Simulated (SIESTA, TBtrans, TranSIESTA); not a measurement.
## K chain with two Al atoms in line: current against bias, fitted and tested on a withheld row

System: K chain with two Al atoms in line, 8 K and 2 Al in the cell. Cell as run: a = 9.000, b = 9.000, c = 37.458 Å, angles 90.0, 90.0, 90.0°, 10 atoms.

Method: PBEsol, numerical atomic orbitals (DZP), PseudoDojo norm-conserving files converted to PSML; open system by non-equilibrium Green functions (SIESTA 5.4.2, TranSIESTA 5.4.2 and TBtrans 5.4.2). The geometry stands as built, unrelaxed; at zero bias the first case bears forces up to 1.0 eV/Å on atoms away from the electrode layers.

Current through one cell, both spins, from the zero-bias transmission.

Results; the value marked ? is withheld:

```csv
bias (V),current (μA)
0,0.00
0.25,12.34
0.5,24.57
0.75,36.61
1,48.62
1.25,?
1.5,63.54
```

**Question.** What current should the row at bias = 1.25 V hold? Fit a suitable law to the other rows.

**Law.** With a transmission fixed at zero bias and a window split evenly, the current is odd in the bias: the first term is the conductance and the next ones follow the change of the transmission across the window. In symbols, I = c1 V + c3 V³ + c5 V⁵, with current in μA.

**Fit.** Least squares on 5 rows gives c1 = 48.6615, c3 = 1.972 and c5 = -2.1202.

| bias (V) | computed | fit | computed − fit |
| --- | --- | --- | --- |
| 0.25 | 12.34 | 12.194 | 0.146 |
| 0.5 | 24.57 | 24.511 | 0.059 |
| 0.75 | 36.61 | 36.825 | -0.215 |
| 1 | 48.62 | 48.513 | 0.107 |
| 1.5 | 63.54 | 63.547 | -0.007 |

In this fit the linear term is a conductance of 0.628 G₀ (G₀ = 77.48 μS).

**Prediction.** At bias = 1.25 V the law predicts 58.208 μA. The computed value is 59.54 μA, 1.332 above the prediction (2.3 % of it). The row lies between fitted rows, so this is an interpolation. The miss is 10 times the rms residual of the fit, 0.128.

So the prediction fails: the law follows the fitted rows but not this one.

Measured cost of this study's runs, whether or not they are used above (TBtrans, transmission, PBEsol, K4Al, 10 atoms, k-mesh 1×1×2, basis DZP, transverse mesh 1×1): 6 runs, 0.66 to 0.67 s each, on 4 MPI ranks of Arm Neoverse V2, shared host.

Each time is that of one step. Some steps read the files of earlier runs, which need not all be listed here.

[Logs are printed without paths, hosts, clocks, repeated set-up lines and the standing remarks that a program may print on its own settings, such as how far it seeks lower states.]

[Hosts, paths, dates, database ids (printed as entryN), source tags and the programs' standing remarks are cut or masked in the printed files.]
